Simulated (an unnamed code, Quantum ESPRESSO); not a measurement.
# 1T-SnF2, 1 layer: capacitance across a vacuum gap, part 4 of 5

Wanted: the capacitance of 1T-SnF2, 1 layer by the effective screening medium.

Quantum ESPRESSO 7.5; plane-wave DFT, PBE, GBRV ultrasoft pseudopotentials; geometry by the unnamed code with PAW datasets.

So far. Step 8 (SCF with pw.x: charge 0.0367 e): The electrode's potential over the Fermi level goes from 7.523 to 9.015 eV, the far face's from 6.058 to 6.088 eV. Step 8 (SCF with pw.x: charge 0.0367 e): Gauss's law asks for a slope of 180.95 q/A = 0.502 eV/Å in the gap; the run gives 0.504.

### 10. SCF with pw.x: between two electrodes with a field of -0.004 Ry/bohr

bc2 puts electrodes at both ends of the cell; esm_efield times the cell length sets the bias between them, and the slab stays neutral.

Input file bc2.in:

```
&control
  prefix = 'bc2'
  outdir = './out'
  pseudo_dir = './pseudo'
  calculation = 'scf'
  tprnfor = .true.
/
&system
  ibrav = 0
  nat = 3
  ntyp = 2
  ecutwfc = 40
  ecutrho = 200
  occupations = 'smearing'
  smearing = 'fd'
  degauss = 0.004
  assume_isolated = 'esm'
  esm_bc = 'bc2'
  esm_efield = -0.004
/
&electrons
  conv_thr = 1e-07
  mixing_beta = 0.4
  electron_maxstep = 120
  mixing_mode = 'local-TF'
/
ATOMIC_SPECIES
  F   18.9984  f_pbe_v1.4.uspp.F.UPF
  Sn  118.7100  sn_pbe_v1.4.uspp.F.UPF
CELL_PARAMETERS angstrom
  3.90701133364571 -0.00000000000000 0.00000000000000
  -1.95350566682286 3.38357106781091 -0.00000000000000
  0.00000000000000 -0.00000000000000 18.27496372880000
ATOMIC_POSITIONS crystal
  F   0.666666666667 0.333333333333 -0.052492676915
  Sn  0.000000000000 0.000000000000 0.000000302054
  F   0.333333333333 0.666666666667 0.052492676915
K_POINTS automatic
  36 36 1 0 0 0
```

Started as:

```console
OMP_NUM_THREADS=1 mpirun -n 4 pw.x -nk 4 -in bc2.in > bc2.out
```

Output:

```text
[banner, memory and clock lines left out]
Program PWSCF v.7.5 starts
[citation notice left out]

[...]
Message from routine setup:
[...]
bravais-lattice index     =            0
     lattice parameter (alat)  =       7.3832  a.u.
     unit-cell volume          =    1630.3209 (a.u.)^3
     number of atoms/cell      =            3
     number of atomic types    =            2
     number of electrons       =        28.00
     number of Kohn-Sham states=           18
     kinetic-energy cutoff     =      40.0000  Ry
     charge density cutoff     =     200.0000  Ry
     scf convergence threshold =      1.0E-07
     mixing beta               =       0.4000
     number of iterations used =            8  local-TF  mixing
     Exchange-correlation=  SLA  PW   PBX  PBC
                           (   1   4   3   4   0   0   0)

     Effective Screening Medium Method
     Boundary Conditions: Metal-Slab-Metal
     total charge in unit cell        =   0.0000
     field strength                   =  -0.0040 Ry/a.u.
     grid points for fit at edges     =        4

[...]
PseudoPot. # 1 for F  read from file:
     ./pseudo/f_pbe_v1.4.uspp.F.UPF
     Pseudo is Ultrasoft, Zval =  7.0
     Generated by new atomic code, or converted to UPF format
     Using radial grid of  799 points,  4 beta functions with:
                l(1) =   0
                l(2) =   0
                l(3) =   1
                l(4) =   1
     Q(r) pseudized with  8 coefficients,  rinner =    0.950   0.950   0.950

     PseudoPot. # 2 for Sn read from file:
     ./pseudo/sn_pbe_v1.4.uspp.F.UPF
     Pseudo is Ultrasoft + core correction, Zval = 14.0
     Generated by new atomic code, or converted to UPF format
     Using radial grid of  891 points,  6 beta functions with:
                l(1) =   0
                l(2) =   0
                l(3) =   1
                l(4) =   1
                l(5) =   2
                l(6) =   2
     Q(r) pseudized with  8 coefficients,  rinner =    1.350   1.350   1.350
                                                       1.350   1.350

     atomic species   valence    mass     pseudopotential
     F                 7.00    18.99840     F ( 1.00)
     Sn               14.00   118.71000     Sn( 1.00)

      6 Sym. Ops. (no inversion) found

[...]
number of k points=   127  Fermi-Dirac smearing, width (Ry)=  0.0040

     Number of k-points >= 100: set verbosity='high' to print them.

     Dense  grid:    77927 G-vectors     FFT dimensions: (  36,  36, 160)

     Smooth grid:    55597 G-vectors     FFT dimensions: (  30,  30, 144)

     Initial potential from superposition of free atoms

     starting charge      27.0000, renormalised to      28.0000

     negative rho (up, down):  4.478E-04 0.000E+00
     Starting wfcs are   17 randomized atomic wfcs +    1 random wfcs

     Self-consistent Calculation

     iteration #  1     ecut=    40.00 Ry     beta= 0.40
     Davidson diagonalization with overlap
     c_bands:  1 eigenvalues not converged
     c_bands:  1 eigenvalues not converged
     c_bands:  1 eigenvalues not converged
     c_bands:  1 eigenvalues not converged
     c_bands:  1 eigenvalues not converged
     c_bands:  1 eigenvalues not converged
     c_bands:  1 eigenvalues not converged
     ethr =  1.00E-02,  avg # of iterations = 18.3

     negative rho (up, down):  1.545E-03 0.000E+00

     total energy              =    -256.63357563 Ry
     estimated scf accuracy    <       0.32491484 Ry

     iteration #  2     ecut=    40.00 Ry     beta= 0.40
[...]
negative rho (up, down):  1.155E-02 0.000E+00

[...]
total energy              =    -256.57543949 Ry
     estimated scf accuracy    <       0.17874960 Ry

     iteration #  3     ecut=    40.00 Ry     beta= 0.40
[...]
c_bands:  1 eigenvalues not converged
[...]
negative rho (up, down):  2.453E-02 0.000E+00

[...]
total energy              =    -256.60276160 Ry
     estimated scf accuracy    <       0.04253128 Ry

     iteration #  4     ecut=    40.00 Ry     beta= 0.40
[...]
c_bands:  2 eigenvalues not converged
     c_bands:  2 eigenvalues not converged
     c_bands:  1 eigenvalues not converged
     c_bands:  1 eigenvalues not converged
     c_bands:  3 eigenvalues not converged
     c_bands:  2 eigenvalues not converged
     c_bands:  1 eigenvalues not converged
     c_bands:  2 eigenvalues not converged
     c_bands:  2 eigenvalues not converged
     c_bands:  1 eigenvalues not converged
     c_bands:  1 eigenvalues not converged
     c_bands:  1 eigenvalues not converged
     c_bands:  1 eigenvalues not converged
     c_bands:  1 eigenvalues not converged
     c_bands:  1 eigenvalues not converged
     c_bands:  1 eigenvalues not converged
     c_bands:  1 eigenvalues not converged
     c_bands:  1 eigenvalues not converged
     c_bands:  1 eigenvalues not converged
     c_bands:  1 eigenvalues not converged
     c_bands:  3 eigenvalues not converged
     c_bands:  1 eigenvalues not converged
     c_bands:  1 eigenvalues not converged
     c_bands:  2 eigenvalues not converged
     c_bands:  2 eigenvalues not converged
     c_bands:  2 eigenvalues not converged
     c_bands:  1 eigenvalues not converged
[...]
negative rho (up, down):  3.130E-02 0.000E+00

[...]
total energy              =    -256.61385591 Ry
     estimated scf accuracy    <       0.00990727 Ry

     iteration #  5     ecut=    40.00 Ry     beta= 0.40
[...]
c_bands:  2 eigenvalues not converged
     c_bands:  1 eigenvalues not converged
     c_bands:  2 eigenvalues not converged
     c_bands:  2 eigenvalues not converged
     c_bands:  3 eigenvalues not converged
     c_bands:  3 eigenvalues not converged
     c_bands:  2 eigenvalues not converged
     c_bands:  1 eigenvalues not converged
     c_bands:  3 eigenvalues not converged
     c_bands:  3 eigenvalues not converged
     c_bands:  3 eigenvalues not converged
     c_bands:  2 eigenvalues not converged
     c_bands:  1 eigenvalues not converged
     c_bands:  1 eigenvalues not converged
     c_bands:  1 eigenvalues not converged
     c_bands:  1 eigenvalues not converged
     c_bands:  1 eigenvalues not converged
     c_bands:  1 eigenvalues not converged
     c_bands:  1 eigenvalues not converged
     c_bands:  3 eigenvalues not converged
     c_bands:  2 eigenvalues not converged
     c_bands:  3 eigenvalues not converged
     c_bands:  3 eigenvalues not converged
     c_bands:  3 eigenvalues not converged
     c_bands:  2 eigenvalues not converged
     c_bands:  2 eigenvalues not converged
     c_bands:  1 eigenvalues not converged
     c_bands:  1 eigenvalues not converged
[...]
negative rho (up, down):  2.430E-02 0.000E+00

[...]
total energy              =    -256.61545329 Ry
     estimated scf accuracy    <       0.00574663 Ry

     iteration #  6     ecut=    40.00 Ry     beta= 0.40
[...]
c_bands:  3 eigenvalues not converged
     c_bands:  3 eigenvalues not converged
     c_bands:  3 eigenvalues not converged
     c_bands:  1 eigenvalues not converged
     c_bands:  1 eigenvalues not converged
     c_bands:  1 eigenvalues not converged
     c_bands:  2 eigenvalues not converged
     c_bands:  1 eigenvalues not converged
     c_bands:  1 eigenvalues not converged
     c_bands:  2 eigenvalues not converged
     c_bands:  1 eigenvalues not converged
     c_bands:  1 eigenvalues not converged
     c_bands:  1 eigenvalues not converged
     c_bands:  1 eigenvalues not converged
     c_bands:  1 eigenvalues not converged
     c_bands:  3 eigenvalues not converged
     c_bands:  2 eigenvalues not converged
     c_bands:  3 eigenvalues not converged
     c_bands:  2 eigenvalues not converged
     c_bands:  2 eigenvalues not converged
     c_bands:  2 eigenvalues not converged
     c_bands:  3 eigenvalues not converged
     c_bands:  2 eigenvalues not converged
     c_bands:  1 eigenvalues not converged
     c_bands:  2 eigenvalues not converged
[...]
negative rho (up, down):  2.723E-02 0.000E+00

[...]
total energy              =    -256.61747356 Ry
     estimated scf accuracy    <       0.02441083 Ry

[...]
iteration # 17     ecut=    40.00 Ry     beta= 0.40
[...]
c_bands:  1 eigenvalues not converged
     c_bands:  1 eigenvalues not converged
     c_bands:  2 eigenvalues not converged
     c_bands:  1 eigenvalues not converged
     c_bands:  1 eigenvalues not converged
[...]
negative rho (up, down):  2.533E-04 0.000E+00

[...]
total energy              =    -256.61754609 Ry
     estimated scf accuracy    <       0.00000230 Ry

     iteration # 18     ecut=    40.00 Ry     beta= 0.40
[...]
c_bands:  1 eigenvalues not converged
     c_bands:  1 eigenvalues not converged
[...]
negative rho (up, down):  2.517E-04 0.000E+00

[...]
total energy              =    -256.61754239 Ry
     estimated scf accuracy    <       0.00000018 Ry

     iteration # 19     ecut=    40.00 Ry     beta= 0.40
[...]
c_bands:  1 eigenvalues not converged
     c_bands:  1 eigenvalues not converged
[...]
negative rho (up, down):  2.616E-04 0.000E+00

[...]
total energy              =    -256.61753932 Ry
     estimated scf accuracy    <       0.00000072 Ry

     iteration # 20     ecut=    40.00 Ry     beta= 0.40
[...]
c_bands:  1 eigenvalues not converged
[...]
negative rho (up, down):  2.544E-04 0.000E+00

[...]
End of self-consistent calculation

     Number of k-points >= 100: set verbosity='high' to print the bands.

     the Fermi energy is    -5.8668 ev

!    total energy              =    -256.61754057 Ry
     estimated scf accuracy    <       0.00000002 Ry
     smearing contrib. (-TS)   =      -0.00000000 Ry
     internal energy E=F+TS    =    -256.61754057 Ry

     The total energy is F=E-TS. E is the sum of the following terms:
     one-electron contribution =   -3344.61149899 Ry
     hartree contribution      =    1677.83857501 Ry
     xc contribution           =     -61.63620246 Ry
     ewald contribution        =    1471.79158587 Ry

     convergence has been achieved in  20 iterations

     negative rho (up, down):  2.544E-04 0.000E+00

     Forces acting on atoms (cartesian axes, Ry/au):

     atom    1 type  1   force =    -0.00000000   -0.00000000   -0.00096313
     atom    2 type  2   force =     0.00000000    0.00000000    0.00279288
     atom    3 type  1   force =     0.00000000    0.00000000   -0.00174139

     Total force =     0.003429     Total SCF correction =     0.000260

[...]
```

Numbers from this step:

| Property | Result |
| --- | --- |
| Fermi energy | -5.867 eV |
| slope of the potential below | 0.1205 eV/Å |
| vacuum line at the lower end of the cell, over the Fermi level | 3.987 eV |
| slope of the potential above | 0.1205 eV/Å |
| vacuum line at the upper end of the cell, over the Fermi level | 5.867 eV |

Electrostatic potential energy of an electron; zero at the Fermi level, which the smearing puts inside the gap. Table of potential energy, planar mean by z:

z (Å), potential energy, planar mean (eV) and a bar from the least value:
```
     -9.0        4.0 ###########################
     -8.5        4.1 ###########################
     -8.0        4.1 ###########################
     -7.5        4.2 ###########################
     -7.0        4.2 ###########################
     -6.5        4.3 ###########################
     -6.0        4.4 ###########################
     -5.5        4.4 ###########################
     -5.0        4.5 ############################
     -4.5        4.5 ############################
     -4.0        4.6 ############################
     -3.5        4.7 ############################
     -3.0        4.7 ############################
     -2.5        4.7 ############################
     -2.0        4.5 ###########################
     -1.5        2.5 ########################
     -1.0       -4.3 ############
     -0.5       -7.8 #####
      0.0      -10.8 
      0.5       -7.8 #####
      1.0       -4.3 ############
      1.5        2.6 ########################
      2.0        4.6 ############################
      2.5        5.0 ############################
      3.0        5.1 #############################
      3.5        5.2 #############################
      4.0        5.2 #############################
      4.5        5.3 #############################
      5.0        5.4 #############################
      5.5        5.4 #############################
      6.0        5.5 #############################
      6.5        5.5 #############################
      7.0        5.6 ##############################
      7.5        5.7 ##############################
      8.0        5.7 ##############################
      8.5        5.8 ##############################
      9.0        5.9 ##############################
```

The set field of -0.103 V/Å over 18.3 Å is a bias of 1.88 V; the two ends of the cell differ by 1.88 eV. The slope in the vacuum is 0.121 eV/Å in size, more than the set field, because the slab carries little of the drop.

(Continued in part 5 of 5.)

[Logs are printed without paths, hosts, clocks, repeated set-up lines and the standing remarks that a program may print on its own settings, such as how far it seeks lower states.]

[Hosts, paths, dates, database ids (printed as entryN), source tags and the programs' standing remarks are cut or masked in the printed files.]

[Maps of the electrostatic potential energy from the unnamed code leave out the sawtooth potential of an applied field or a dipole correction, so their vacuum need not be flat; planar profiles and work functions include it.]
